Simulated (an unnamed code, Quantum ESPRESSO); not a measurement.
# Tuning the work function of Pt(100), part 4 of 7

Aim: how a monolayer of each of several elements shifts the work function of Pt(100).

Quantum ESPRESSO 7.5; plane-wave DFT, PBE, GBRV ultrasoft pseudopotentials; geometry by the unnamed code with PAW datasets.

So far. Step 6 (Ground state, Cu overlayer): The message is a late symptom: the SCF loop had diverged, with an estimated accuracy of 3.33e+04 Ry in its last cycle. Step 7 (Relaxation with the unnamed code, Ag overlayer): The relaxation lowers the energy by 10 meV an atom. Held were the atoms numbered 1, 2 and 3; the forces quoted are those on the free ones.

### 8. SCF with pw.x, Ag overlayer

Level of this step: plane-wave DFT, PBE, GBRV ultrasoft pseudopotentials (Quantum ESPRESSO 7.5).

File Ag.esm.in:

```
&control
  prefix = 'Ag.esm'
  outdir = './out'
  pseudo_dir = './pseudo'
  calculation = 'scf'
  tprnfor = .true.
/
&system
  ibrav = 0
  nat = 6
  ntyp = 2
  ecutwfc = 40
  ecutrho = 200
  occupations = 'smearing'
  smearing = 'mv'
  degauss = 0.02
  assume_isolated = 'esm'
  esm_bc = 'bc1'
/
&electrons
  conv_thr = 1e-07
  mixing_beta = 0.4
  electron_maxstep = 120
  mixing_mode = 'local-TF'
/
ATOMIC_SPECIES
  Pt  195.0840  pt_pbe_v1.4.uspp.F.UPF
  Ag  107.8682  ag_pbe_v1.4.uspp.F.UPF
CELL_PARAMETERS angstrom
  2.77185858230000 0.00000000000000 0.00000000000000
  0.00000000000000 2.77185858230000 0.00000000000000
  0.00000000000000 0.00000000000000 26.84000000000000
ATOMIC_POSITIONS crystal
  Pt  0.000000000000 0.000000000000 -0.187874021008
  Pt  0.500000000000 0.500000000000 -0.114848685708
  Pt  0.000000000000 0.000000000000 -0.041823350408
  Pt  0.500000000000 0.500000000000 0.033704197298
  Pt  0.000000000000 0.000000000000 0.109087741833
  Ag  0.500000000000 0.500000000000 0.187874021008
K_POINTS automatic
  10 10 1 0 0 0
```

Run with:

```
$ OMP_NUM_THREADS=1 mpirun -n 4 pw.x -nk 4 -in Ag.esm.in > Ag.esm.out
```

Output:

```text
[banner, memory and clock lines left out]
Program PWSCF v.7.5 starts

          URL

     Message from routine setup:
     using ibrav=0 with symmetry is DISCOURAGED, use correct ibrav instead

     G-vector sticks info

     bravais-lattice index     =            0
     lattice parameter (alat)  =       5.2381  a.u.
     unit-cell volume          =    1391.6219 (a.u.)^3
     number of atoms/cell      =            6
     number of atomic types    =            2
     number of electrons       =        99.00
     number of Kohn-Sham states=           60
     kinetic-energy cutoff     =      40.0000  Ry
     charge density cutoff     =     200.0000  Ry
     scf convergence threshold =      1.0E-07
     mixing beta               =       0.4000
     number of iterations used =            8  local-TF  mixing
     Exchange-correlation=  SLA  PW   PBX  PBC
                           (   1   4   3   4   0   0   0)

     Effective Screening Medium Method
     Boundary Conditions: Vacuum-Slab-Vacuum
     total charge in unit cell        =   0.0000
     grid points for fit at edges     =        4

     celldm(1)=   5.238054  celldm(2)=   0.000000  celldm(3)=   0.000000
     celldm(4)=   0.000000  celldm(5)=   0.000000  celldm(6)=   0.000000

     crystal axes: (cart. coord. in units of alat)
               a(1) = (   1.000000   0.000000   0.000000 )
               a(2) = (   0.000000   1.000000   0.000000 )
               a(3) = (   0.000000   0.000000   9.683034 )

     reciprocal axes: (cart. coord. in units 2 pi/alat)
               b(1) = (  1.000000  0.000000  0.000000 )
               b(2) = (  0.000000  1.000000  0.000000 )
               b(3) = (  0.000000  0.000000  0.103273 )

     PseudoPot. # 1 for Pt read from file:
     ./pseudo/pt_pbe_v1.4.uspp.F.UPF
     Pseudo is Ultrasoft + core correction, Zval = 16.0
     Generated by new atomic code, or converted to UPF format
     Using radial grid of  985 points,  6 beta functions with:
                l(1) =   0
                l(2) =   0
                l(3) =   1
                l(4) =   1
                l(5) =   2
                l(6) =   2
     Q(r) pseudized with  8 coefficients,  rinner =    1.300   1.300   1.300
                                                       1.300   1.300

     PseudoPot. # 2 for Ag read from file:
     ./pseudo/ag_pbe_v1.4.uspp.F.UPF
     Pseudo is Ultrasoft + core correction, Zval = 19.0
     Generated by new atomic code, or converted to UPF format
     Using radial grid of  887 points,  6 beta functions with:
                l(1) =   0
                l(2) =   0
                l(3) =   1
                l(4) =   1
                l(5) =   2
                l(6) =   2
     Q(r) pseudized with  6 coefficients,  rinner =    1.300   1.300   1.300
                                                       1.300   1.300

     atomic species   valence    mass     pseudopotential
     Pt               16.00   195.08400     Pt( 1.00)
     Ag               19.00   107.86820     Ag( 1.00)

      8 Sym. Ops. (no inversion) found

   Cartesian axes

     site n.     atom                  positions (alat units)
         1        Pt     tau(   1) = (   0.0000000   0.0000000  -1.8191905  )
         2        Pt     tau(   2) = (   0.5000000   0.5000000  -1.1120837  )
         3        Pt     tau(   3) = (   0.0000000   0.0000000  -0.4049769  )
         4        Pt     tau(   4) = (   0.5000000   0.5000000   0.3263589  )
         5        Pt     tau(   5) = (   0.0000000   0.0000000   1.0563003  )
         6        Ag     tau(   6) = (   0.5000000   0.5000000   1.8191905  )

     number of k points=    21  Marzari-Vanderbilt smearing, width (Ry)=  0.0200
                       cart. coord. in units 2pi/alat
        k(    1) = (   0.0000000   0.0000000   0.0000000), wk =   0.0200000
        k(    2) = (   0.0000000   0.1000000   0.0000000), wk =   0.0800000
        k(    3) = (   0.0000000   0.2000000   0.0000000), wk =   0.0800000
        k(    4) = (   0.0000000   0.3000000   0.0000000), wk =   0.0800000
        k(    5) = (   0.0000000   0.4000000   0.0000000), wk =   0.0800000
        k(    6) = (   0.0000000  -0.5000000   0.0000000), wk =   0.0400000
        k(    7) = (   0.1000000   0.1000000   0.0000000), wk =   0.0800000
        k(    8) = (   0.1000000   0.2000000   0.0000000), wk =   0.1600000
        k(    9) = (   0.1000000   0.3000000   0.0000000), wk =   0.1600000
        k(   10) = (   0.1000000   0.4000000   0.0000000), wk =   0.1600000
        k(   11) = (   0.1000000  -0.5000000   0.0000000), wk =   0.0800000
        k(   12) = (   0.2000000   0.2000000   0.0000000), wk =   0.0800000
        k(   13) = (   0.2000000   0.3000000   0.0000000), wk =   0.1600000
        k(   14) = (   0.2000000   0.4000000   0.0000000), wk =   0.1600000
        k(   15) = (   0.2000000  -0.5000000   0.0000000), wk =   0.0800000
        k(   16) = (   0.3000000   0.3000000   0.0000000), wk =   0.0800000
        k(   17) = (   0.3000000   0.4000000   0.0000000), wk =   0.1600000
        k(   18) = (   0.3000000  -0.5000000   0.0000000), wk =   0.0800000
        k(   19) = (   0.4000000   0.4000000   0.0000000), wk =   0.0800000
        k(   20) = (   0.4000000  -0.5000000   0.0000000), wk =   0.0800000
        k(   21) = (  -0.5000000  -0.5000000   0.0000000), wk =   0.0200000

     Dense  grid:    66601 G-vectors     FFT dimensions: (  24,  24, 240)

     Smooth grid:    47617 G-vectors     FFT dimensions: (  24,  24, 216)

     Initial potential from superposition of free atoms

     starting charge      95.9999, renormalised to      99.0000

     negative rho (up, down):  9.736E-01 0.000E+00
     Starting wfcs are   73 randomized atomic wfcs

     Self-consistent Calculation

     iteration #  1     ecut=    40.00 Ry     beta= 0.40
     Davidson diagonalization with overlap
     c_bands:  2 eigenvalues not converged
     ethr =  1.00E-02,  avg # of iterations =  9.2

     negative rho (up, down):  9.847E-01 0.000E+00

     total energy              =   -1340.10365182 Ry
     estimated scf accuracy    <     331.14603703 Ry

     iteration #  2     ecut=    40.00 Ry     beta= 0.40
     Davidson diagonalization with overlap
     ethr =  1.00E-02,  avg # of iterations =  2.0

     negative rho (up, down):  9.399E-01 0.000E+00

     total energy              =   -1348.87223884 Ry
     estimated scf accuracy    <      37.08931421 Ry

     iteration #  3     ecut=    40.00 Ry     beta= 0.40
     Davidson diagonalization with overlap
     ethr =  1.00E-02,  avg # of iterations =  1.0

[...]
-96.5101 -59.9868 -59.9856 -59.9644 -57.9871 -57.9021 -57.8734 -57.8148
   -57.7707 -57.7584 -57.6951 -57.6719 -57.6490 -57.3420 -57.3413 -57.2906
   -57.1925 -57.1914 -57.0205 -12.8170 -11.9241 -10.9103 -10.5078 -10.1462
   -10.0371  -9.8628  -9.8267  -9.7445  -9.7132  -9.5219  -9.2800  -9.0184
    -9.0082  -8.8529  -8.5784  -8.4677  -8.2101  -7.9791  -7.8146  -7.8059
    -7.5397  -7.4564  -7.2680  -7.0178  -6.8215  -6.7355  -6.4258  -6.3202
    -5.8582  -5.6795  -5.1020  -4.8890  -4.1593  -2.9596  -1.2847   0.1713
     0.7656   1.3569   2.3347   2.6321

          k = 0.2000 0.3000 0.0000 (  5940 PWs)   bands (ev):

   -96.5069 -60.0291 -59.9826 -59.9605 -57.9837 -57.9593 -57.8744 -57.8567
   -57.8000 -57.7647 -57.7279 -57.6868 -57.6565 -57.4114 -57.3370 -57.2884
   -57.2646 -57.1867 -57.0157 -11.9806 -11.3408 -10.7775 -10.2923 -10.2489
    -9.9698  -9.8216  -9.7388  -9.6188  -9.4516  -9.3100  -9.1727  -9.1011
    -9.0193  -8.8718  -8.6470  -8.4742  -8.2406  -7.9135  -7.6853  -7.6527
    -7.4738  -7.2985  -7.0784  -6.7774  -6.6576  -6.5255  -6.2448  -6.0335
    -5.6104  -5.5084  -4.9961  -4.5001  -3.4322  -2.1024  -0.3801   1.1021
     1.7613   1.8571   2.4901   2.6484

          k = 0.2000 0.4000 0.0000 (  5943 PWs)   bands (ev):

   -96.5042 -60.0637 -59.9796 -59.9572 -58.0169 -58.0071 -57.8864 -57.8695
   -57.8123 -57.7668 -57.7485 -57.6959 -57.6598 -57.4639 -57.3333 -57.3221
   -57.2870 -57.1825 -57.0120 -11.3660 -11.1986 -10.9047 -10.6709 -10.3310
   -10.0998  -9.9456  -9.6838  -9.6210  -9.4010  -9.3659  -9.1516  -8.9817
    -8.8361  -8.6695  -8.5637  -8.4123  -8.1046  -7.8225  -7.6658  -7.5044
    -7.4897  -7.0116  -6.9392  -6.2405  -6.0994  -5.9467  -5.3597  -5.2887
    -5.1813  -4.7466  -4.5149  -3.5601  -2.4273  -0.9790  -0.5961   0.0248
     0.6685   1.4610   2.1787   2.6308

          k = 0.2000-0.5000 0.0000 (  5934 PWs)   bands (ev):

   -96.5032 -60.0768 -59.9784 -59.9560 -58.0376 -58.0242 -57.9015 -57.8665
   -57.8047 -57.7699 -57.7565 -57.7012 -57.6605 -57.4825 -57.3437 -57.3319
   -57.2865 -57.1809 -57.0107 -11.2499 -11.2198 -10.8212 -10.8211 -10.4902
   -10.1728  -9.9508  -9.7040  -9.5739  -9.4704  -9.3993  -9.1081  -9.0002
    -8.7545  -8.7415  -8.3677  -8.3438  -8.1456  -7.8654  -7.6250  -7.5616
    -7.2824  -7.0014  -6.4300  -6.3366  -5.9757  -5.6704  -5.1587  -5.0841
    -4.9620  -2.9636  -2.6901  -2.5606  -2.4756  -1.9642  -1.7605  -0.5290
    -0.0779   1.1804   1.4165   2.7744

          k = 0.3000 0.3000 0.0000 (  5938 PWs)   bands (ev):

   -96.5036 -60.0257 -60.0245 -59.9565 -57.9754 -57.9510 -57.9287 -57.8702
   -57.8379 -57.7842 -57.7377 -57.7357 -57.6689 -57.4091 -57.4070 -57.2859
   -57.2598 -57.2593 -57.0113 -11.4817 -10.7209 -10.5970 -10.4910 -10.4405
   -10.2642  -9.9399  -9.9162  -9.7676  -9.5500  -9.4744  -9.3473  -8.9864
    -8.9408  -8.6354  -8.6086  -8.5371  -8.1444  -7.3405  -7.1211  -6.9854
    -6.9131  -6.7822  -6.6633  -6.5856  -6.5177  -6.4000  -6.2796  -5.8119
    -5.6542  -4.9313  -4.9147  -3.6712  -2.5897  -1.3497   0.2677   1.9607
     2.3374   2.7842   2.9597   3.3405

          k = 0.3000 0.4000 0.0000 (  5933 PWs)   bands (ev):

   -96.5010 -60.0595 -60.0218 -59.9532 -58.0049 -57.9943 -57.9151 -57.8846
   -57.8525 -57.8001 -57.7652 -57.7447 -57.6741 -57.4628 -57.4056 -57.3174
   -57.2840 -57.2556 -57.0079 -11.2815 -10.9355 -10.8671 -10.8059 -10.5234
   -10.3654 -10.2005 -10.1178  -9.8727  -9.8269  -9.6323  -9.4399  -8.9811
    -8.6495  -8.3744  -8.3068  -7.9825  -7.8311  -7.0435  -6.8864  -6.7921
    -6.7000  -6.5849  -6.5017  -6.0315  -5.9092  -5.5446  -5.3668  -5.3365
    -4.9242  -4.7336  -3.7649  -2.4826  -1.3902  -0.2173  -0.0259   0.9476
     1.4321   2.0939   3.0483   3.4262

          k = 0.3000-0.5000 0.0000 (  5950 PWs)   bands (ev):

   -96.5000 -60.0726 -60.0206 -59.9521 -58.0254 -58.0111 -57.9064 -57.8985
   -57.8420 -57.8105 -57.7743 -57.7474 -57.6764 -57.4827 -57.4047 -57.3391
   -57.2834 -57.2541 -57.0067 -11.1850 -11.1365 -10.9697 -10.9670 -10.5928
   -10.3964 -10.3241 -10.2091  -9.9642  -9.8877  -9.7148  -9.5124  -8.8653
    -8.4638  -8.3532  -8.1257  -7.7382  -7.6594  -7.0953  -6.9033  -6.7477
    -6.6445  -6.5554  -6.2776  -6.0056  -5.5979  -5.3315  -5.0505  -5.0111
    -4.8121  -2.6014  -2.4072  -1.6587  -1.6401  -0.5967  -0.4009   0.5720
     0.5840   1.7490   1.7554   3.1726

          k = 0.4000 0.4000 0.0000 (  5952 PWs)   bands (ev):

   -96.4984 -60.0563 -60.0560 -59.9500 -58.0140 -58.0134 -57.9264 -57.8922
   -57.8740 -57.8114 -57.7904 -57.7793 -57.6732 -57.4634 -57.4615 -57.3138
   -57.3137 -57.2817 -57.0046 -11.4794 -11.3348 -11.0677 -11.0475 -10.7685
   -10.5082 -10.4146 -10.3483 -10.2255  -9.9117  -9.7706  -9.6443  -8.9574
    -8.6768  -8.0930  -7.6271  -7.6193  -7.2991  -6.5699  -6.3728  -6.2542
    -5.8028  -5.7537  -5.7302  -5.6684  -5.3965  -5.2041  -5.1328  -4.9149
    -4.6813  -4.3183  -2.6643  -1.2171  -0.3695  -0.1806   0.7893   0.9202
     1.9312   2.6197   4.0828   4.3016

          k = 0.4000-0.5000 0.0000 (  5972 PWs)   bands (ev):

   -96.4974 -60.0692 -60.0549 -59.9487 -58.0298 -58.0241 -57.9135 -57.9130
   -57.8652 -57.8221 -57.7936 -57.7936 -57.6725 -57.4836 -57.4624 -57.3358
   -57.3125 -57.2808 -57.0034 -11.5546 -11.5047 -11.1762 -11.1525 -10.8917
   -10.6385 -10.5003 -10.4245 -10.3531 -10.0336  -9.7907  -9.6827  -8.8229
    -8.6241  -8.0250  -7.4418  -7.3289  -7.1233  -6.5884  -6.3316  -5.9827
    -5.6712  -5.6195  -5.6142  -5.4308  -5.0640  -5.0368  -4.8177  -4.6761
    -4.4383  -2.3263  -2.2367  -0.8804  -0.8495   0.5548   0.6065   1.5996
     2.0124   2.5512   2.7331   3.4569

          k =-0.5000-0.5000 0.0000 (  5992 PWs)   bands (ev):

   -96.4964 -60.0680 -60.0680 -59.9474 -58.0372 -58.0372 -57.9130 -57.9130
   -57.8732 -57.8142 -57.8104 -57.8104 -57.6703 -57.4841 -57.4841 -57.3346
   -57.3346 -57.2798 -57.0021 -11.6998 -11.6444 -11.2497 -11.2497 -11.0693
   -10.7901 -10.5195 -10.5059 -10.5059 -10.1989  -9.7330  -9.7330  -8.6539
    -8.6539  -7.9743  -7.1032  -7.1032  -6.9710  -6.6362  -6.2767  -5.7887
    -5.4675  -5.4675  -5.3828  -5.2131  -4.5746  -4.5326  -4.4332  -4.1345
    -3.9869  -2.2568  -2.2567  -0.3874  -0.3872   1.5645   1.5646   2.4136
     2.4187   2.9983   3.1447   3.2496

     the Fermi energy is    -5.0545 ev

!    total energy              =   -1348.99477357 Ry
     estimated scf accuracy    <       0.00000009 Ry
     smearing contrib. (-TS)   =       0.00024309 Ry
     internal energy E=F+TS    =   -1348.99501666 Ry

     The total energy is F=E-TS. E is the sum of the following terms:
     one-electron contribution =   34214.74906119 Ry
     hartree contribution      =  -17120.48325629 Ry
     xc contribution           =    -313.41327394 Ry
     ewald contribution        =  -18129.84754762 Ry

     convergence has been achieved in  23 iterations

     negative rho (up, down):  9.079E-01 0.000E+00

     Forces acting on atoms (cartesian axes, Ry/au):

     atom    1 type  1   force =     0.00000000    0.00000000   -0.00381641
     atom    2 type  1   force =     0.00000000    0.00000000   -0.00824791
     atom    3 type  1   force =     0.00000000    0.00000000    0.01457108
     atom    4 type  1   force =     0.00000000    0.00000000   -0.00143920
     atom    5 type  1   force =     0.00000000    0.00000000   -0.00081796
     atom    6 type  2   force =     0.00000000    0.00000000    0.00009094

     Total force =     0.017253     Total SCF correction =     0.002226
     SCF correction compared to forces is large: reduce conv_thr to get better values

     XML data file, charge density, pseudopotentials, collected wavefunctions

Note: The following floating-point exceptions are signalling: IEEE_DIVIDE_BY_ZERO IEEE_UNDERFLOW_FLAG
Note: The following floating-point exceptions are signalling: IEEE_DIVIDE_BY_ZERO IEEE_UNDERFLOW_FLAG
Note: The following floating-point exceptions are signalling: IEEE_DIVIDE_BY_ZERO IEEE_UNDERFLOW_FLAG
Note: The following floating-point exceptions are signalling: IEEE_DIVIDE_BY_ZERO IEEE_UNDERFLOW_FLAG
```

Hardware: 4 MPI ranks of Arm Neoverse V2, shared host.

Read from the output:

```
free energy                                                    : -18354.0089 eV
Fermi energy                                                   : -5.054 eV
vacuum line at the lower end of the cell, over the Fermi level : 5.655 eV
vacuum line at the upper end of the cell, over the Fermi level : 4.454 eV
```

The potential energy, planar mean oscillates, so the rows of the table below give means over windows of 2.01 Å about each position, cut where the curve ends. Its maxima inside the range that stand out by 2 % of the span (Å: eV): -4.0: -2.41, -2.1: -2.65, -0.1: -1.83, 1.9: -1.74, 4.0: -0.399. Its minima: -5.0: -20.9, -3.1: -21.3, -1.1: -21.3, 0.9: -21.3, 2.9: -21.0, 5.0: -20.8.

Electrostatic potential energy of an electron; zero at the Fermi level. Potential energy, planar mean against z; means over each step:

z (Å), potential energy, planar mean (eV) and a bar from the least value:
```
   -12.41        5.7 ##############################
   -10.40        5.7 ##############################
    -8.39        5.6 ##############################
    -6.38        1.0 ######################
    -4.38      -12.2 #
    -2.37      -12.6 
    -0.36      -11.7 #
     1.65      -11.6 #
     3.66       -9.8 ####
     5.67       -7.0 #########
     7.68        4.3 ############################
     9.70        4.5 ############################
    11.70        4.5 ############################
```

The covered face stands at 4.45 eV against 5.71 eV when clean.

Inside the slab this potential holds the local part of the pseudopotentials, which can be repulsive at the nuclei; only its value in the vacuum has a meaning of its own.

(Continued in part 5 of 7.)

[Logs are printed without paths, hosts, clocks, repeated set-up lines and the standing remarks that a program may print on its own settings, such as how far it seeks lower states.]

[Hosts, paths, dates, database ids (printed as entryN), source tags and the programs' standing remarks are cut or masked in the printed files.]

[Maps of the electrostatic potential energy from the unnamed code leave out the sawtooth potential of an applied field or a dipole correction, so their vacuum need not be flat; planar profiles and work functions include it.]
